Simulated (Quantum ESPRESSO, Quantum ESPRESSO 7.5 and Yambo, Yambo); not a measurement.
## Quasiparticle gap of BP (honeycomb monolayer) in Yambo

Aim: the G0W0 gap of BP (honeycomb monolayer) on PBE, step by step.

Calculated with Quantum ESPRESSO 7.5 and Yambo 5.3.0; PBE and many-body steps on it, plane waves.

### 1. Set-up

The cell holds 2 atoms: 1 B and 1 P. Its edges and angles: a = 3.213 Å, b = 3.213 Å, c = 14.000 Å, α = 90.0°, β = 90.0°, γ = 120.0°. Vacuum lies along c.

The structure was relaxed with PBE. The runs that relaxed it are not among those shown.

### 2. Ground state

This step: Quantum ESPRESSO 7.5; DFT, PBE, plane waves, norm-conserving pseudopotentials.

The ground-state density comes first.

Input file pw.in:

```
&control
  calculation = 'scf'
  prefix = 'x'
  outdir = 'o'
  pseudo_dir = 'pseudo'
/
&system
  ibrav = 0
  nat = 2
  ntyp = 2
  ecutwfc = 68.0
  nbnd = 9
  force_symmorphic = .true.
/
&electrons
  conv_thr = 1e-10
  electron_maxstep = 80
  mixing_beta = 0.5
/
ATOMIC_SPECIES
  B 10.81 B.upf
  P 30.974 P.upf
CELL_PARAMETERS angstrom
  3.2130031113 0.0000000002 0.0000000000
  -1.6065015558 2.7825423167 0.0000000000
  0.0000000000 0.0000000000 14.0000000000
ATOMIC_POSITIONS crystal
  B 0.3333333333 0.6666666667 0.5000000000
  P 0.6666666667 0.3333333333 0.5000000000
K_POINTS automatic
  12 12 1 0 0 0
```

Launch:

```
> OMP_NUM_THREADS=1 mpirun -n 4 pw.x -nk 4 -in pw.in > pw.out
```

Log:

```text
Program PWSCF v.7.5 starts

     This program is part of the open-source Quantum ESPRESSO suite
     for quantum simulation of materials; please cite
         "P. Giannozzi et al., J. Phys.:Condens. Matter 21 395502 (2009);
         "P. Giannozzi et al., J. Phys.:Condens. Matter 29 465901 (2017);
         "P. Giannozzi et al., J. Chem. Phys. 152 154105 (2020);
     in publications or presentations arising from this work. More details at
     Message from routine setup:
     using ibrav=0 with symmetry is DISCOURAGED, use correct ibrav instead

     G-vector sticks info

     bravais-lattice index     =            0
     lattice parameter (alat)  =       6.0717  a.u.
     unit-cell volume          =     844.6515 (a.u.)^3
     number of atoms/cell      =            2
     number of atomic types    =            2
     number of electrons       =         8.00
     number of Kohn-Sham states=            9
     kinetic-energy cutoff     =      68.0000  Ry
     charge density cutoff     =     272.0000  Ry
     scf convergence threshold =      1.0E-10
     mixing beta               =       0.5000
     number of iterations used =            8  plain     mixing
     Exchange-correlation= PBE
                           (   1   4   3   4   0   0   0)

     celldm(1)=   6.071696  celldm(2)=   0.000000  celldm(3)=   0.000000
     celldm(4)=   0.000000  celldm(5)=   0.000000  celldm(6)=   0.000000

     crystal axes: (cart. coord. in units of alat)
               a(1) = (   1.000000   0.000000   0.000000 )
               a(2) = (  -0.500000   0.866025   0.000000 )
               a(3) = (   0.000000   0.000000   4.357294 )

     reciprocal axes: (cart. coord. in units 2 pi/alat)
               b(1) = (  1.000000  0.577350 -0.000000 )
               b(2) = ( -0.000000  1.154701  0.000000 )
               b(3) = (  0.000000 -0.000000  0.229500 )
     Pseudo is Norm-conserving + core correction, Zval =  3.0
     Generated using ONCVPSP code by D. R. Hamann
     Using radial grid of 1534 points,  4 beta functions with:
     Pseudo is Norm-conserving + core correction, Zval =  5.0
     Generated using ONCVPSP code by D. R. Hamann
     Using radial grid of 1298 points,  6 beta functions with:
     B                 3.00    10.81000     B ( 1.00)
     P                 5.00    30.97400     P ( 1.00)

     12 Sym. Ops. (no inversion) found

   Cartesian axes

     site n.     atom                  positions (alat units)
         1        B      tau(   1) = (  -0.0000000   0.5773503   2.1786471  )
         2        P      tau(   2) = (   0.5000000   0.2886751   2.1786471  )

     number of k points=    19
                       cart. coord. in units 2pi/alat
        k(    1) = (   0.0000000   0.0000000   0.0000000), wk =   0.0138889
        k(    2) = (  -0.0000000   0.0962250   0.0000000), wk =   0.0833333
        k(    3) = (  -0.0000000   0.1924501   0.0000000), wk =   0.0833333
        k(    4) = (  -0.0000000   0.2886751   0.0000000), wk =   0.0833333
        k(    5) = (  -0.0000000   0.3849002   0.0000000), wk =   0.0833333
        k(    6) = (  -0.0000000   0.4811252   0.0000000), wk =   0.0833333
        k(    7) = (   0.0000000  -0.5773503   0.0000000), wk =   0.0416667
        k(    8) = (   0.0833333   0.1443376   0.0000000), wk =   0.0833333
        k(    9) = (   0.0833333   0.2405626   0.0000000), wk =   0.1666667
        k(   10) = (   0.0833333   0.3367877   0.0000000), wk =   0.1666667
     [... 7 further rows ...]
        k(   18) = (   0.2500000   0.5292377   0.0000000), wk =   0.1666667
        k(   19) = (   0.3333333   0.5773503   0.0000000), wk =   0.0277778

     Dense  grid:    63979 G-vectors     FFT dimensions: (  32,  32, 144)

     Initial potential from superposition of free atoms

     starting charge       7.9996, renormalised to       8.0000
     Starting wfcs are    8 randomized atomic wfcs +    1 random wfcs

     per-process dynamical memory:    43.0 Mb

     Self-consistent Calculation

     iteration #  1     ecut=    68.00 Ry     beta= 0.50

     total energy              =     -19.70770457 Ry
     estimated scf accuracy    <       0.17792628 Ry

     iteration #  2     ecut=    68.00 Ry     beta= 0.50

     total energy              =     -19.73551642 Ry
     estimated scf accuracy    <       0.01870297 Ry

     iteration #  3     ecut=    68.00 Ry     beta= 0.50

     total energy              =     -19.73737694 Ry
     estimated scf accuracy    <       0.00227271 Ry

     iteration #  4     ecut=    68.00 Ry     beta= 0.50

     total energy              =     -19.73756447 Ry
     estimated scf accuracy    <       0.00012120 Ry

     iteration #  5     ecut=    68.00 Ry     beta= 0.50

     total energy              =     -19.73758024 Ry
     estimated scf accuracy    <       0.00001288 Ry

     iteration #  6     ecut=    68.00 Ry     beta= 0.50

     total energy              =     -19.73758209 Ry
     estimated scf accuracy    <       0.00000021 Ry

     iteration #  7     ecut=    68.00 Ry     beta= 0.50

     total energy              =     -19.73758229 Ry
     estimated scf accuracy    <       0.00000018 Ry

     iteration #  8     ecut=    68.00 Ry     beta= 0.50

     total energy              =     -19.73758229 Ry
     estimated scf accuracy    <       0.00000002 Ry

     iteration #  9     ecut=    68.00 Ry     beta= 0.50

     total energy              =     -19.73758230 Ry
     estimated scf accuracy    <          4.6E-10 Ry

     iteration # 10     ecut=    68.00 Ry     beta= 0.50

     total energy              =     -19.73758230 Ry
     estimated scf accuracy    <          2.9E-10 Ry

     iteration # 11     ecut=    68.00 Ry     beta= 0.50

     End of self-consistent calculation

          k = 0.0000 0.0000 0.0000 (  7899 PWs)   bands (ev):

   -16.1762  -6.6286  -4.1564  -4.1564   1.2673   2.1654   2.1654   2.5843
     2.9239

          k =-0.0000 0.0962 0.0000 (  7931 PWs)   bands (ev):

   -16.0707  -6.5141  -4.6920  -4.3601   1.3847   1.9743   2.5935   2.7150
     3.1795

          k =-0.0000 0.1925 0.0000 (  7968 PWs)   bands (ev):

   -15.7574  -6.1733  -5.9529  -4.8311   1.4594   1.8674   3.1026   3.6206
     3.7322

          k =-0.0000 0.2887 0.0000 (  8002 PWs)   bands (ev):

     [... further k-points ...]

     highest occupied, lowest unoccupied level (ev):    -2.4907   -1.5921

!    total energy              =     -19.73758230 Ry
     estimated scf accuracy    <          1.2E-12 Ry

     The total energy is the sum of the following terms:
     one-electron contribution =     -77.39190710 Ry
     hartree contribution      =      39.83619177 Ry
     xc contribution           =      -6.50500439 Ry
     ewald contribution        =      24.32313742 Ry

     convergence has been achieved in  11 iterations

     XML data file, charge density, pseudopotentials, collected wavefunctions

=------------------------------------------------------------------------------=
   JOB DONE.
=------------------------------------------------------------------------------=
```

Run time: 6.5 s. Hardware: 4 MPI ranks of Arm Neoverse V1, shared host; peak memory 0.39 GiB; 26 s of CPU time.

Numbers from this step:

| Quantity | Value |
| --- | --- |
| total energy | -268.5435 eV |
| gap | 0.8986 eV |
| k of the valence top | 0.3333, 0.3333, 0 |
| k of the conduction bottom | 0.3333, 0.3333, 0 |
| least direct gap | 0.8986 eV |

The gap is direct, at (0.333, 0.333, 0.000).

### 3. Bands along the symmetry lines

The cheap functional maps the bands first; the places of the edges decide which points the dearer methods must see.

Input file pw.in:

```
&control
  calculation = 'bands'
  prefix = 'x'
  outdir = 'o'
  pseudo_dir = 'pseudo'
/
&system
  ibrav = 0
  nat = 2
  ntyp = 2
  ecutwfc = 68.0
  nbnd = 10
  force_symmorphic = .true.
/
&electrons
  conv_thr = 1e-9
  electron_maxstep = 80
  diago_full_acc = .true.
  diago_thr_init = 5e-6
/
ATOMIC_SPECIES
  B 10.81 B.upf
  P 30.974 P.upf
CELL_PARAMETERS angstrom
  3.2130031113 0.0000000002 0.0000000000
  -1.6065015558 2.7825423167 0.0000000000
  0.0000000000 0.0000000000 14.0000000000
ATOMIC_POSITIONS crystal
  B 0.3333333333 0.6666666667 0.5000000000
  P 0.6666666667 0.3333333333 0.5000000000
K_POINTS crystal
  25
  0.00000000 0.00000000 0.00000000 1
  0.06250000 0.00000000 0.00000000 1
  0.12500000 0.00000000 0.00000000 1
  0.18750000 0.00000000 0.00000000 1
  0.25000000 0.00000000 0.00000000 1
  0.31250000 0.00000000 0.00000000 1
  0.37500000 0.00000000 0.00000000 1
  0.43750000 0.00000000 0.00000000 1
  0.50000000 0.00000000 0.00000000 1
  0.47916667 0.04166667 0.00000000 1
  0.45833333 0.08333333 0.00000000 1
  0.43750000 0.12500000 0.00000000 1
  0.41666666 0.16666666 0.00000000 1
  0.39583333 0.20833333 0.00000000 1
  0.37500000 0.25000000 0.00000000 1
  0.35416666 0.29166666 0.00000000 1
  0.33333333 0.33333333 0.00000000 1
  0.29166666 0.29166666 0.00000000 1
  0.25000000 0.25000000 0.00000000 1
  0.20833333 0.20833333 0.00000000 1
  0.16666666 0.16666666 0.00000000 1
  0.12500000 0.12500000 0.00000000 1
  0.08333333 0.08333333 0.00000000 1
  0.04166667 0.04166667 0.00000000 1
  0.00000000 0.00000000 0.00000000 1
```

Log:

```text
[banner, memory and clock lines left out]
Program PWSCF v.7.5 starts

     Atomic positions and unit cell read from directory:
     o/x.save/

     Message from routine setup:
     using ibrav=0 with symmetry is DISCOURAGED, use correct ibrav instead

     G-vector sticks info

     bravais-lattice index     =            0
     lattice parameter (alat)  =       6.0717  a.u.
     unit-cell volume          =     844.6515 (a.u.)^3
     number of atoms/cell      =            2
     number of atomic types    =            2
     number of electrons       =         8.00
     number of Kohn-Sham states=           10
     kinetic-energy cutoff     =      68.0000  Ry
     charge density cutoff     =     272.0000  Ry
     Exchange-correlation= PBE
                           (   1   4   3   4   0   0   0)

     celldm(1)=   6.071696  celldm(2)=   0.000000  celldm(3)=   0.000000
     celldm(4)=   0.000000  celldm(5)=   0.000000  celldm(6)=   0.000000

     crystal axes: (cart. coord. in units of alat)
               a(1) = (   1.000000   0.000000   0.000000 )
               a(2) = (  -0.500000   0.866025   0.000000 )
               a(3) = (   0.000000   0.000000   4.357294 )

     reciprocal axes: (cart. coord. in units 2 pi/alat)
               b(1) = (  1.000000  0.577350 -0.000000 )
               b(2) = ( -0.000000  1.154701  0.000000 )
               b(3) = (  0.000000 -0.000000  0.229500 )
     Pseudo is Norm-conserving + core correction, Zval =  3.0
     Generated using ONCVPSP code by D. R. Hamann
     Using radial grid of 1534 points,  4 beta functions with:
     Pseudo is Norm-conserving + core correction, Zval =  5.0
     Generated using ONCVPSP code by D. R. Hamann
     Using radial grid of 1298 points,  6 beta functions with:
     B                 3.00    10.81000     B ( 1.00)
     P                 5.00    30.97400     P ( 1.00)

     12 Sym. Ops. (no inversion) found

   Cartesian axes

     site n.     atom                  positions (alat units)
         1        B      tau(   1) = (  -0.0000000   0.5773503   2.1786471  )
         2        P      tau(   2) = (   0.5000000   0.2886751   2.1786471  )

     number of k points=    25
                       cart. coord. in units 2pi/alat
        k(    1) = (   0.0000000   0.0000000   0.0000000), wk =   0.0800000
        k(    2) = (   0.0625000   0.0360844   0.0000000), wk =   0.0800000
        k(    3) = (   0.1250000   0.0721688   0.0000000), wk =   0.0800000
[...]
[... 13 further rows ...]
        k(   24) = (   0.0416667   0.0721688   0.0000000), wk =   0.0800000
        k(   25) = (   0.0000000   0.0000000   0.0000000), wk =   0.0800000

     Dense  grid:    63979 G-vectors     FFT dimensions: (  32,  32, 144)

     The potential is recalculated from file :
     o/x.save/charge-density

     Starting wfcs are    8 randomized atomic wfcs +    2 random wfcs

     Band Structure Calculation

     End of band structure calculation

          k = 0.0000 0.0000 0.0000 (  7899 PWs)   bands (ev):

   -16.1761  -6.6286  -4.1563  -4.1563   1.2673   2.1654   2.1654   2.5843
     2.9240   3.3344

          k = 0.0625 0.0361 0.0000 (  7929 PWs)   bands (ev):

   -16.1168  -6.5641  -4.4677  -4.2747   1.3347   2.0484   2.4101   2.6579
     3.0911   3.5636

          k = 0.1250 0.0722 0.0000 (  7946 PWs)   bands (ev):

   -15.9396  -6.3716  -5.2670  -4.5775   1.5000   1.8246   2.8776   3.0903
     3.3767   4.2768

[...]
k = 0.0417 0.0722 0.0000 (  7928 PWs)   bands (ev):

   -16.0970  -6.5426  -4.5590  -4.3194   1.3570   2.0476   2.4463   2.6823
     3.1352   3.6531

          k = 0.0000 0.0000 0.0000 (  7899 PWs)   bands (ev):

   -16.1761  -6.6286  -4.1563  -4.1563   1.2673   2.1654   2.1654   2.5843
     2.9240   3.3344

     XML data file, pseudopotentials, collected wavefunctions
```

Elapsed: 4.3 s, on 4 MPI ranks; peak memory 0.31 GiB; 17 s of CPU time.

Numbers from this step:

* gap: 0.8986 eV
* k of the valence top: 0.3333, 0.3333, 0
* k of the conduction bottom: 0.3333, 0.3333, 0
* least direct gap: 0.8986 eV

The gap is 0.899 eV, as in the run before at this level.

The electronic bands at the labelled points (eV, zero at the top of the highest filled band; v1 is the highest filled band, c1 the lowest empty one):

```
  point      v4     v3     v2     v1    c1    c2    c3    c4
      Γ  -13.69  -4.14  -1.67  -1.67  3.76  4.66  4.66  5.08
halfway  -12.76  -4.97  -3.13  -2.86  3.54  4.96  5.12  6.26
      M  -10.90  -8.32  -3.65  -1.05  1.48  2.84  7.84  8.78
halfway  -10.66  -8.12  -5.00  -0.71  1.39  4.83  7.55  8.05
      K  -10.26  -7.91  -6.26   0.00  0.90  6.40  7.27  8.46
halfway  -12.46  -5.29  -3.79  -2.80  4.55  4.83  5.39  6.45
      Γ  -13.69  -4.14  -1.67  -1.67  3.76  4.66  4.66  5.08
```

The electronic bands as a text plot (rows in eV, shown from -8.0 to 5.4 only):

```
    5.1 |++++++   +++                            ++++++      ++++
    4.6 |+++++++++                 +                +++++++++++++
    4.0 |+++++++++   ++          ++                       +++++++
    3.5 |         +++++         +                +++
    2.9 |              +++++++++
    2.3 |                                     +++
    1.8 |                 ++
    1.2 |                   +++++++++++++  +++
    0.7 |                                ++
    0.1 |                              ****
   -0.5 |                          ****    ***
   -1.0 |                   *******           ***
   -1.6 |****             **                                 ****
   -2.1 | *****        ***                       ***      ******
   -2.7 |    **********                             ***
   -3.2 |         ********                             ******
   -3.8 | ********        *******                   ***   ******
   -4.4 |*                       **              ***   ***      *
   -4.9 |         ***              *
   -5.5 |                           **        ***   ***
   -6.0 |            **               ********
   -6.6 |                                        ***
   -7.2 |              ***                    ***
   -7.7 |                 **          ********
         Γ                   M           K                      Γ
```

### 4. Empty states on the mesh, 9×9×1 mesh, 119 bands

The sums over transitions need many empty states on a uniform mesh; this step solves for them.

Input file pw.in:

```
&control
  calculation = 'nscf'
  prefix = 'x'
  outdir = 'o'
  pseudo_dir = 'pseudo'
/
&system
  ibrav = 0
  nat = 2
  ntyp = 2
  ecutwfc = 68.0
  nbnd = 119
  force_symmorphic = .true.
/
&electrons
  conv_thr = 1e-9
  electron_maxstep = 80
  diago_full_acc = .true.
  diago_thr_init = 5e-6
/
ATOMIC_SPECIES
  B 10.81 B.upf
  P 30.974 P.upf
CELL_PARAMETERS angstrom
  3.2130031113 0.0000000002 0.0000000000
  -1.6065015558 2.7825423167 0.0000000000
  0.0000000000 0.0000000000 14.0000000000
ATOMIC_POSITIONS crystal
  B 0.3333333333 0.6666666667 0.5000000000
  P 0.6666666667 0.3333333333 0.5000000000
K_POINTS automatic
  9 9 1 0 0 0
```

Log:

```text
[banner, memory and clock lines left out]
Program PWSCF v.7.5 starts

     Atomic positions and unit cell read from directory:
     o/x.save/

     Message from routine setup:
     using ibrav=0 with symmetry is DISCOURAGED, use correct ibrav instead

     G-vector sticks info

     bravais-lattice index     =            0
     lattice parameter (alat)  =       6.0717  a.u.
     unit-cell volume          =     844.6515 (a.u.)^3
     number of atoms/cell      =            2
     number of atomic types    =            2
     number of electrons       =         8.00
     number of Kohn-Sham states=          119
     kinetic-energy cutoff     =      68.0000  Ry
     charge density cutoff     =     272.0000  Ry
     Exchange-correlation= PBE
                           (   1   4   3   4   0   0   0)

     celldm(1)=   6.071696  celldm(2)=   0.000000  celldm(3)=   0.000000
     celldm(4)=   0.000000  celldm(5)=   0.000000  celldm(6)=   0.000000

     crystal axes: (cart. coord. in units of alat)
               a(1) = (   1.000000   0.000000   0.000000 )
               a(2) = (  -0.500000   0.866025   0.000000 )
               a(3) = (   0.000000   0.000000   4.357294 )

     reciprocal axes: (cart. coord. in units 2 pi/alat)
               b(1) = (  1.000000  0.577350 -0.000000 )
               b(2) = ( -0.000000  1.154701  0.000000 )
               b(3) = (  0.000000 -0.000000  0.229500 )
     Pseudo is Norm-conserving + core correction, Zval =  3.0
     Generated using ONCVPSP code by D. R. Hamann
     Using radial grid of 1534 points,  4 beta functions with:
     Pseudo is Norm-conserving + core correction, Zval =  5.0
     Generated using ONCVPSP code by D. R. Hamann
     Using radial grid of 1298 points,  6 beta functions with:
     B                 3.00    10.81000     B ( 1.00)
     P                 5.00    30.97400     P ( 1.00)

     12 Sym. Ops. (no inversion) found

   Cartesian axes

     site n.     atom                  positions (alat units)
         1        B      tau(   1) = (  -0.0000000   0.5773503   2.1786471  )
         2        P      tau(   2) = (   0.5000000   0.2886751   2.1786471  )

     number of k points=    12
                       cart. coord. in units 2pi/alat
        k(    1) = (   0.0000000   0.0000000   0.0000000), wk =   0.0246914
        k(    2) = (  -0.0000000   0.1283001   0.0000000), wk =   0.1481481
        k(    3) = (  -0.0000000   0.2566001   0.0000000), wk =   0.1481481
[...]
k(   11) = (   0.2222222   0.5132002   0.0000000), wk =   0.2962963
        k(   12) = (   0.3333333   0.5773503   0.0000000), wk =   0.0493827

     Dense  grid:    63979 G-vectors     FFT dimensions: (  32,  32, 144)

     The potential is recalculated from file :
     o/x.save/charge-density

     Starting wfcs are    8 randomized atomic wfcs +  111 random wfcs

     Band Structure Calculation

     End of band structure calculation

          k = 0.0000 0.0000 0.0000 (  7899 PWs)   bands (ev):

   -16.1761  -6.6286  -4.1563  -4.1563   1.2673   2.1654   2.1654   2.5843
     2.9239   3.3343   5.5480   6.1197   6.2316  10.2748  10.2750  11.0851
    11.0851  11.1306  15.9254  16.6379  16.6379  17.3054  18.5727  20.0272
[...]
[... 3 further rows ...]
[...]
54.6618  54.6618  54.8507  55.0048  55.0048  55.8028  55.8589

          k =-0.0000 0.1283 0.0000 (  7938 PWs)   bands (ev):

[...]
[... 3 further rows ...]
[...]
53.5164  53.9207  54.1565  54.4238  54.9342  55.1798  55.1964

          k =-0.0000 0.2566 0.0000 (  7980 PWs)   bands (ev):

[...]
35.4593  36.0208  36.1008  36.1875  36.9991  37.3555  37.8999  38.4326
     [... 3 further rows ...]
    49.3647  49.3805  49.7458  50.0504  50.3888  51.1778  51.2360  51.3789
    51.5221  51.7992  52.3048  52.3546  52.5098  53.0634  53.2523

          k =-0.0000 0.3849 0.0000 (  7982 PWs)   bands (ev):

     [... further k-points ...]

     highest occupied, lowest unoccupied level (ev):    -2.4907   -1.5921

     XML data file, pseudopotentials, collected wavefunctions
```

Run time: 23 s. Hardware: 4 MPI ranks; peak memory 0.6 GiB; 90 s of CPU time.

This step gave:

| Item | Value |
| --- | --- |
| gap | 0.8986 eV |
| k of the valence top | 0.3333, 0.3333, 0 |
| k of the conduction bottom | 0.3333, 0.3333, 0 |
| least direct gap | 0.8986 eV |
| k points computed | 12 |
| lowest point of the top converged band, above the valence top | 53.8426 eV |

On this mesh the gap is 0.899 eV.

(Continued in part 2 of 2.)

[Paths, hosts, dates, memory and timing lines, banners, echoed tables and standing remarks are left out of the program output.]

[Logs are printed without paths, hosts, clocks, repeated set-up lines and the standing remarks that a program may print on its own settings, such as how far it seeks lower states.]

[Runs of the session that timed out or met a known fault of the program may be left out.]

[Hosts, paths, dates, database ids (printed as entryN), source tags and the programs' standing remarks are cut or masked in the printed files.]
